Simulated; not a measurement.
Records of electronic-structure calculations.

SiC (P6_3mc):N_C-V_Si (Si site 1) axial (0), core-level shifts. The cell holds 95 atoms: 47 Si, 47 C and 1 N. Its edges and angles: a = 10.718 Å, b = 10.718 Å, c = 10.129 Å, α = 90.0°, β = 90.0°, γ = 120.0°. It derives from SiC (space group P6_3mc). Nearest the centre at fractional (0.500, 0.500, 0.594): N87 at 1.18 Å, Si9 at 2.36 Å, Si78 at 2.36 Å, Si79 at 2.37 Å, C45 at 2.57 Å, C67 at 2.58 Å, C91 at 2.58 Å, C17 at 3.20 Å. The calculation used plane-wave PAW DFT, PBE; core-level binding energies by total-energy differences with a full core hole, atom by atom, with cutoff 420 eV, 1×1×1 k-mesh, smearing width 0.01 eV, host energy dense -443.581 eV/atom, host miss at planned k 0.00951265 eV/atom, planned k 1x1x1 Gamma-centred, labelled Si_a: 34, C_b: 37, N_c: 86, Si_d: 8, C_e: 44, C_f: 16, Si_g: 1, PAW set soft 2, cell from the host's, relaxed in a run of its own. The shift of C 1s on C45, 2.6 Å from the centre is -0.92 eV and the shift of Si 2p on Si9, 2.4 Å from the centre is +0.38 eV. The shift of Si 2p on Si2, 3.2 Å from the centre is -0.15 eV and the shift of C 1s on C17, 3.2 Å from the centre is +0.10 eV. It took 1 run, 3.9 min in all on 4 threads of Arm Neoverse V1, shared host (the runs of this entry). The largest shift is -0.92 eV, on C45: a lower binding energy, as for an atom that has gained charge or whose hole is screened by the defect's electrons. Total-energy differences hold the final-state screening. The far atom is only some ångströms off, so it stands for the bulk roughly; holes see their images. In doubt: the core-hole state may not be the lowest, which bears on core levels. The run is spin-polarised, with a total moment of 1.00 μB a cell (absolute 2.55). One k-point samples the zone, so gaps and level spacings can miss the band edges. Limits: sampling at the zone centre alone can move energies of charged and open-shell states by tenths of an eV or more in cells of this size; PBE makes the gap too small and tends to spread out bound carriers; force components of up to 0.27 eV/Å remain in a run at the final settings.

[Hosts, paths, dates, database ids (printed as entryN), source tags and the programs' standing remarks are cut or masked in the printed files.]
